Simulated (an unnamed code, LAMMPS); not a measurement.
# A ladder of settings on Li+ TFSI- in ethylene carbonate at 330 K (106 atoms), part 2 of 3

One fixed geometry of Li+ TFSI- in ethylene carbonate at 330 K (106 atoms) is solved on a ladder of settings. A setting counts as converged where the r.m.s. difference of forces stays under 1 % of the r.m.s. force.

unnamed code; Kohn-Sham DFT, PBE+D4, PAW (set soft_2), plane waves.

The cell: 1 N, 2 S, 31 O, 29 C, 6 F, 36 H and 1 Li. The network of contacts between molecules at the start is that of the classical potential that made the cell. The density was typed from a rule of thumb and may lie off the real one at this temperature. The Brillouin zone is sampled at Γ only, in a cell whose shortest periodic width is 11 Å.

So far. Step 3 (Plane-wave single point): The r.m.s. force component of 1.1 eV/Å and the pressure of 3.3 GPa set the scale for the differences below.

### Step 4. Cutoff 350 eV

A lower cutoff means fewer plane waves; the question is what that does to the forces. It goes from 420 to 350 eV.

The input, input.yaml:

```yaml
crystal:
  lattice:
    - [10.77022, 0.0, 0.0]
    - [0.0, 10.77022, 0.0]
    - [0.0, 0.0, 10.77022]
  atoms:
    [... the 106 atom lines of step 3 ...]
kpoints:
  mp_grid: { grid: [1, 1, 1] }
hamiltonian:
  xc: pbe
  dispersion: d4
scf:
  occupations: { method: fermi_dirac, width: 0.025 }
output:
  forces: true
  stress: true
  populations: true
  dos:
    method: { smearing: { sigma: 0.08 } }
    de: 0.1
    projected: { site_lists: { C: [C], F: [F], H: [H], Li: [Li], "N": ["N"] } }
  eigenvalues: true
basis:
  ecutwfc: "350 eV"
```

On the command line:

```console
$ dft run input.yaml --threads 4 --pin off --max-ram 15872MiB --backend cpu --events-out ev --progress --plain --runs-dir out
```

Numbers of over 12 decimals in the logs are rounded to 6 here.

Output:

```text
Warning: basis.ecutwfc = 350 eV is below the records' recommended 420 eV, and the density's cutoff is lower with it unless basis.ecutrho_ratio is high enough to keep the records' density cutoff: compare with a run at a higher cutoff
[...]
Crystal: 106 atoms, lattice volume = 1249.320 Å³
Basis set: ecut = 350 eV, 18613 PW (Γ), exchange–correlation on 144×144×144 points (8 copies of the dense FFT grid, shifted against one another)
Bands: 306, of which v1, the nominal top of the filled ones, is band 200 counted from 1 (199 counted from 0)
Symmetry: 1 space group operations
[...]
k-points: 1
[...]
SCF iter   1: F=—  HF=-32659.459515 eV  |F-HF|=—  |Δ(HF+E_count)|=         —  Δρ=7.58e-3  dr2=5.54e-1  ethr=1.77e-3  ⟨swp⟩=6.0  Hψ=1422  notcnv=0  defer=23
[...]
SCF iter  10: F=—  HF=-32659.353415 eV  |F-HF|=—  |Δ(HF+E_count)|=   1.11e-7  Δρ=3.11e-6  dr2=1.13e-7  ethr=2.50e-11  ⟨swp⟩=14.0  Hψ=1905  notcnv=0
SCF iter  11: F=-32659.353415 eV  HF=-32659.353415 eV  |F-HF|=3.64e-12  |Δ(HF+E_count)|=   2.32e-9  Δρ=9.21e-7  dr2=1.01e-8  ethr=2.50e-11  ⟨swp⟩=4.0  Hψ=786  notcnv=0
SCF 1 converged in 11 iterations: F = -32659.353415 eV  dr2 = 1.01e-8
[...]
SCF converged after 11 iterations
Free energy (F): -32659.353415 eV
[...]
Internal energy: -32659.353415 eV  (E = F + TS)
E sigma→0 (E₀):  -32659.353415 eV
Fermi energy:    1.839532 eV
[...]
Σ components = -32659.353415   (vs F -32659.353415, Δ=0.00e0)
--- Forces (eV/Å), atoms counted from 1 ---
  atom   1  N      0.57713583     0.58817461     0.66437700
  atom   2  S     -0.04592614     0.33044254    -0.46522279
  atom   3  O     -0.49679947    -0.22050437    -0.09753927
  atom   4  O      1.20103198     1.28960219     1.08174223
[...]
atom 106  Li     0.16181933    -0.04007442     0.09822022
  max |Σ_I F_I| component: 6.88e-5 eV/Å
--- Stress (GPa, compression-positive) ---
        2.016912       0.665988      -0.204951
        0.665989       4.836831      -0.604456
       -0.204949      -0.604458       3.651786
  P = ⅓ Tr σ = 3.5018 GPa (35.018 kbar)
--- Band table (eV) ---
[...]
--- Löwdin populations: 106 sites ---
  site symbol       q [e]
     0      N      5.8618
     1      S      3.7785
     2      O      6.7222
[...]
105     Li      2.2391
  spilling = 0.014044 (of n_electrons = 400.000000)
```

It took 16 s on 4 threads of Arm Neoverse V1, shared host; peak memory 1.2 GiB.

The program notes that the cutoff lies under the one recommended for these potentials.

Forces differ from the reference by 28 meV/Å r.m.s., 2.5 % of their size, over a tolerance of 1 %; the energy by +42 meV/atom and the pressure by +0.21 GPa.

### Step 5. Own harder PAW set (1050 eV)

The potentials are swapped, which tests an error that a higher cutoff doesn't remove. Both sets freeze the same number of core electrons. Besides, the cutoff goes from 420 to 1050 eV.

This step: Kohn-Sham DFT, PBE+D4, PAW (dft set), plane waves (unnamed code).

input.yaml, the sections that differ from step 4:

```yaml
hamiltonian:
  xc: pbe
  dispersion: d4
  pseudopotentials: { kind: paw, source: dft }
output:
  forces: true
  stress: true
  populations: intrinsic
  dos:
    method: { smearing: { sigma: 0.1 } }
    de: 0.1
    projected: { site_lists: { C: [C], F: [F], H: [H], Li: [Li], "N": ["N"] } }
  eigenvalues: true
# crystal, kpoints, scf: as in step 4
# basis: removed
```

Output:

```text
[...]
Crystal: 106 atoms, lattice volume = 1249.320 Å³
Basis set: ecut = 1050 eV, 96561 PW (Γ), exchange–correlation on 256×256×256 points (8 copies of the dense FFT grid, shifted against one another)
Bands: 306, of which v1, the nominal top of the filled ones, is band 200 counted from 1 (199 counted from 0)
Symmetry: 1 space group operations
[...]
k-points: 1
[...]
SCF iter   1: F=—  HF=-32731.193856 eV  |F-HF|=—  |Δ(HF+E_count)|=         —  Δρ=1.23e-1  dr2=1.94e2  ethr=3.10e-3  ⟨swp⟩=8.0  Hψ=1653  notcnv=0  defer=56
[...]
SCF iter  12: F=—  HF=-32664.089610 eV  |F-HF|=—  |Δ(HF+E_count)|=   3.64e-7  Δρ=5.96e-6  dr2=3.60e-7  ethr=3.34e-10  ⟨swp⟩=2.0  Hψ=407  notcnv=0  defer=97
SCF iter  13: F=-32664.089610 eV  HF=-32664.089610 eV  |F-HF|=2.91e-9  |Δ(HF+E_count)|=   1.45e-8  Δρ=1.79e-6  dr2=3.68e-8  ethr=2.50e-11  ⟨swp⟩=22.0  Hψ=2847  notcnv=0
SCF 1 converged in 13 iterations: F = -32664.089610 eV  dr2 = 3.68e-8
[...]
SCF converged after 13 iterations
Free energy (F): -32664.089610 eV
[...]
Internal energy: -32664.089610 eV  (E = F + TS)
E sigma→0 (E₀):  -32664.089610 eV
Fermi energy:    1.834354 eV
[...]
Σ components = -32664.089610   (vs F -32664.089610, Δ=0.00e0)
--- Forces (eV/Å), atoms counted from 1 ---
  atom   1  N      0.57578513     0.58217682     0.66605195
  atom   2  S     -0.04167878     0.33029130    -0.46470596
  atom   3  O     -0.49903609    -0.21610179    -0.10030581
  atom   4  O      1.19623105     1.29638291     1.08881044
[...]
atom 106  Li     0.16431868    -0.03922311     0.10016193
  max |Σ_I F_I| component: 5.35e-5 eV/Å
--- Stress (GPa, compression-positive) ---
        1.860466       0.662788      -0.211875
        0.662788       4.669539      -0.589949
       -0.211874      -0.589949       3.491108
  P = ⅓ Tr σ = 3.3404 GPa (33.404 kbar)
--- Band table (eV) ---
[...]
--- intrinsic populations: 106 sites ---
  site symbol       q [e]
     0      N      6.0873
     1      S      3.8171
     2      O      6.8885
[...]
105     Li      2.2449
  spilling = -0.000000 (of n_electrons = 400.000000)
```

It took 70 s on 4 threads; peak memory 5.4 GiB; 4.5 min of CPU time.

Keys that differ from the reference: hamiltonian.pseudopotentials.kind = "paw" and hamiltonian.pseudopotentials.source = "dft".

Forces differ from the reference by 15 meV/Å r.m.s., 1.3 % of their size; the pressure by +0.048 GPa and the gap by +0.0051 eV. It took 70 s and 13 cycles; the reference's time can't be set against it, since the two runs asked for unlike analyses.

### Step 6. Functional r2SCAN+D4 (500 eV)

The meta-GGA r2SCAN uses the kinetic energy density as well as the density and its gradient. Besides, the parameters of the dispersion term change with the functional and the cutoff goes from 420 to 500 eV.

This step: Kohn-Sham DFT, r2SCAN+D4, PAW (set soft_2), plane waves (unnamed code).

input.yaml, the sections that differ from step 5:

```yaml
hamiltonian:
  xc: r2scan
  dispersion: d4
output:
  forces: true
  stress: true
  populations: true
  dos:
    method: { smearing: { sigma: 0.15 } }
    de: 0.1
    projected: { site_lists: { C: [C], F: [F], H: [H], Li: [Li], "N": ["N"] } }
  eigenvalues: true
# crystal, kpoints, scf: as in step 5
```

Output:

```text
[...]
Crystal: 106 atoms, lattice volume = 1249.320 Å³
Basis set: ecut = 500 eV, 31559 PW (Γ), exchange–correlation on 320×320×320 points (64 copies of the dense FFT grid, shifted against one another)
Bands: 306, of which v1, the nominal top of the filled ones, is band 200 counted from 1 (199 counted from 0)
Symmetry: 1 space group operations
[...]
k-points: 1
[...]
SCF iter   1: F=—  HF=-32734.592326 eV  |F-HF|=—  |Δ(HF+E_count)|=         —  Δρ=1.12e-2  dr2=1.62e0  dr2_τ=1.03e1  ethr=1.77e-3  ⟨swp⟩=7.0  Hψ=1454  notcnv=0  defer=37
[...]
SCF iter   9: F=—  HF=-32734.363183 eV  |F-HF|=—  |Δ(HF+E_count)|=   3.81e-6  Δρ=6.28e-6  dr2=4.77e-7  dr2_τ=5.58e-8  ethr=8.79e-10  ⟨swp⟩=2.0  Hψ=379  notcnv=0  defer=97
SCF iter  10: F=-32734.363183 eV  HF=-32734.363183 eV  |F-HF|=7.52e-8  |Δ(HF+E_count)|=   4.93e-7  Δρ=2.48e-6  dr2=7.35e-8  dr2_τ=9.81e-9  ethr=2.50e-11  ⟨swp⟩=16.0  Hψ=1980  notcnv=0
SCF 1 converged in 10 iterations: F = -32734.363183 eV  dr2 = 7.35e-8
[...]
SCF converged after 10 iterations
Free energy (F): -32734.363183 eV
[...]
Internal energy: -32734.363183 eV  (E = F + TS)
E sigma→0 (E₀):  -32734.363183 eV
Fermi energy:    1.722015 eV
[...]
Σ components = -32734.363183   (vs F -32734.363183, Δ=0.00e0)
--- Forces (eV/Å), atoms counted from 1 ---
  atom   1  N      0.13470533     0.53141775     0.39589741
  atom   2  S     -0.21387275     0.68682313    -0.25941402
  atom   3  O      0.30739809    -0.29101313    -0.00193896
  atom   4  O      0.92511028     0.61214564     0.62210039
[...]
atom 106  Li     0.18081370    -0.04000138     0.09772243
  max |Σ_I F_I| component: 2.25e-4 eV/Å
--- Stress (GPa, compression-positive) ---
       -0.476180       0.543543      -0.424046
        0.543541       2.152586      -0.600513
       -0.424045      -0.600511       1.181014
  P = ⅓ Tr σ = 0.9525 GPa (9.525 kbar)
--- Band table (eV) ---
[...]
--- Löwdin populations: 106 sites ---
  site symbol       q [e]
     0      N      5.8803
     1      S      3.7383
     2      O      6.7389
[...]
105     Li      2.2310
  spilling = 0.014200 (of n_electrons = 400.000000)
```

The job ended after 45 s (4 threads; peak memory 3.1 GiB; 2.9 min of CPU time).

Forces differ from the reference by 237 meV/Å r.m.s., 21 % of their size; the pressure by -2.3 GPa and the gap by +0.59 eV. It took 45 s and 10 cycles; the reference's time can't be set against it, since the two runs asked for unlike analyses.

### Step 7. Support functions high

The cell is solved in localised support functions.

This step: Kohn-Sham DFT, PBE+D4, PAW (set soft_2), localised support functions (high) (unnamed code).

input.yaml, the sections that differ from step 6:

```yaml
hamiltonian:
  xc: pbe
  dispersion: d4
scf:
  occupations: { method: fermi_dirac, width: 0.025 }
  eigensolver: { kind: { support_functions: { accuracy: high } } }
  max_iter: 150
output:
  forces: true
  stress: true
  populations: true
  dos:
    method: { smearing: { sigma: 0.1 } }
    de: 0.1
    projected: { site_lists: { C: [C], F: [F], H: [H], Li: [Li], "N": ["N"] } }
  eigenvalues: true
# crystal, kpoints: as in step 6
```

Output:

```text
Warning: scf.eigensolver.kind.support_functions: disabling space-group detection — the functions' gradient is summed over unrotated k-points, so no spatial operation reduces the k-mesh or symmetrises the density; time reversal is kept, so that k and −k are solved as one point where they differ and the mesh holds both, and exact exchange and, on two spinor components, a DFT+U term hold to it where the run has them: [...]
Warning: basis.ecutwfc = 795 eV, auto-derived: no grid that the accuracy of the support functions lays serves the files at the lower one that their records recommend; a deck with other species or settings can derive another value
settings of this run that can trade accuracy for cost: scf.eigensolver.kind.support_functions [...]
Engine: dft, aarch64-unknown-linux-gnu
Pseudopotentials: kind: paw
Pseudopotential: N, paw, valence charge 5, recommended cutoff 420 eV (normal), N.paw
Pseudopotential: S, paw, valence charge 6, recommended cutoff 420 eV (normal), S.paw
Pseudopotential: O, paw, valence charge 6, recommended cutoff 420 eV (normal), O.paw
Pseudopotential: C, paw, valence charge 4, recommended cutoff 420 eV (normal), C.paw
Pseudopotential: F, paw, valence charge 7, recommended cutoff 420 eV (normal), F.paw
Pseudopotential: H, paw, valence charge 1, recommended cutoff 420 eV (normal), H.paw
Pseudopotential: Li, paw, valence charge 3, recommended cutoff 420 eV (normal), Li.paw
Functional definition: PBE
  parameter kappa = 0.804
  parameter beta = 0.066725
  exchange = pbe_x(kappa = kappa, mu = beta*pi^2/3)
  correlation = pbe_c(beta = beta)
Error: memory limit exceeded: the `scf loop` phase needs 14.77 GiB against the 14.40 GiB that it is held to where no share of the host's memory is typed; largest carriers: support functions 10.23 GiB, kept support functions 1.84 GiB, density mixer 0.87 GiB, ion tables 0.67 GiB, unmodelled-tail allowance 0.36 GiB; [...]
with nothing else changed it takes a maximum of at least 14.77 GiB under --max-ram-frac 0.88, with less than a tenth to spare, and one of 16.25 GiB under --max-ram-frac 0.91 leaves up to a tenth: with no share typed a phase like this one is refused past 0.8 of the host's memory or its container's limit; [...]
```

The job ended after 12 s (4 threads; peak memory 0.72 GiB).

The run ended with an error.

The program's message: “Error: memory limit exceeded: the `scf loop` phase needs 14.77 GiB against the 14.40 GiB that it is held to where no share of the host's memory is typed; largest carriers: support functions 10.23 GiB, …”

### Step 8. Support functions high

After the refusal for memory the run is tried again with basis.xc_grid typed, in the hope of saving memory. Against the reference, the basis becomes support functions and the exchange-correlation grid changes.

Changes to input.yaml since step 7:

```diff
@@ -25 +25,3 @@
   eigenvalues: true
+basis:
+  xc_grid: 1
```

Output:

```text
Warning: scf.eigensolver.kind.support_functions: disabling space-group detection — the functions' gradient is summed over unrotated k-points, so no spatial operation reduces the k-mesh or symmetrises the density; time reversal is kept, so that k and −k are solved as one point where they differ and the mesh holds both, and exact exchange and, on two spinor components, a DFT+U term hold to it where the run has them: [...]
Warning: basis.ecutwfc = 795 eV, auto-derived: no grid that the accuracy of the support functions lays serves the files at the lower one that their records recommend; a deck with other species or settings can derive another value
Warning: support functions under the default level of basis.xc_grid: at basis.xc_grid: 1 exchange and correlation are summed on fewer points, where forces can miss the bounds of the functions' level; take no difference of energies between a run at 1 and one at another level, and run at basis.xc_grid: [...]
settings of this run that can trade accuracy for cost: scf.eigensolver.kind.support_functions [...]
Engine: dft, aarch64-unknown-linux-gnu
Pseudopotentials: kind: paw
Pseudopotential: N, paw, valence charge 5, recommended cutoff 420 eV (normal), N.paw
Pseudopotential: S, paw, valence charge 6, recommended cutoff 420 eV (normal), S.paw
Pseudopotential: O, paw, valence charge 6, recommended cutoff 420 eV (normal), O.paw
Pseudopotential: C, paw, valence charge 4, recommended cutoff 420 eV (normal), C.paw
Pseudopotential: F, paw, valence charge 7, recommended cutoff 420 eV (normal), F.paw
Pseudopotential: H, paw, valence charge 1, recommended cutoff 420 eV (normal), H.paw
Pseudopotential: Li, paw, valence charge 3, recommended cutoff 420 eV (normal), Li.paw
[... 5 lines on functional and potentials left out ...]
Error: memory limit exceeded: the `scf loop` phase needs 14.71 GiB against the 14.40 GiB that it is held to where no share of the host's memory is typed; largest carriers: support functions 10.23 GiB, kept support functions 1.84 GiB, density mixer 0.87 GiB, iteration grids 0.50 GiB, ion tables 0.44 GiB; [...]
with nothing else changed it takes a maximum of at least 14.72 GiB under --max-ram-frac 0.88, with less than a tenth to spare, and one of 16.19 GiB under --max-ram-frac 0.90 leaves up to a tenth: with no share typed a phase like this one is refused past 0.8 of the host's memory or its container's limit; [...]
```

It took 12 s on 4 threads; peak memory 0.74 GiB.

The run ended with an error.

The program's message: “Error: memory limit exceeded: the `scf loop` phase needs 14.71 GiB against the 14.40 GiB that it is held to where no share of the host's memory is typed; largest carriers: support functions 10.23 GiB, …”

Runs without a result: support functions high (refused); support functions high (refused).

### Step 9. All settings compared

Each row is set against the plane-wave reference (Kohn-Sham DFT, PBE+D4, PAW (set soft_2), plane waves; r.m.s. force component 1.12 eV/Å). Energies are set beside the reference only for runs with its functional, potentials and electron count. The program adds a Pulay correction for the finite basis to its stress, so pressure follows the cutoff otherwise than in a code without one. Times are for 4 threads of Arm Neoverse V1, shared host. The reference's time includes grids, which some other runs skip.

```csv
run,"Δ force, r.m.s. (meV/Å)",share of r.m.s. force (%),Δ energy (meV/atom),Δ pressure (GPa),Δ gap (eV),cycles,time,host memory (GiB)
reference,-,-,-,-,-,11,21 s,1.4
cutoff 350 eV,27.7,2.47,42.3,0.210,0.0022,11,16 s,1.2
own harder PAW set (1050 eV),14.9,1.32,-,0.0481,0.0051,13,70 s,5.4
functional r2SCAN+D4 (500 eV),237,21.1,-,-2.34,0.594,10,45 s,3.1
```

(Continued in part 3 of 3.)

[Logs are printed without paths, hosts, clocks, repeated set-up lines and the standing remarks that a program may print on its own settings, such as how far it seeks lower states.]

[Hosts, paths, dates, database ids (printed as entryN), source tags and the programs' standing remarks are cut or masked in the printed files.]
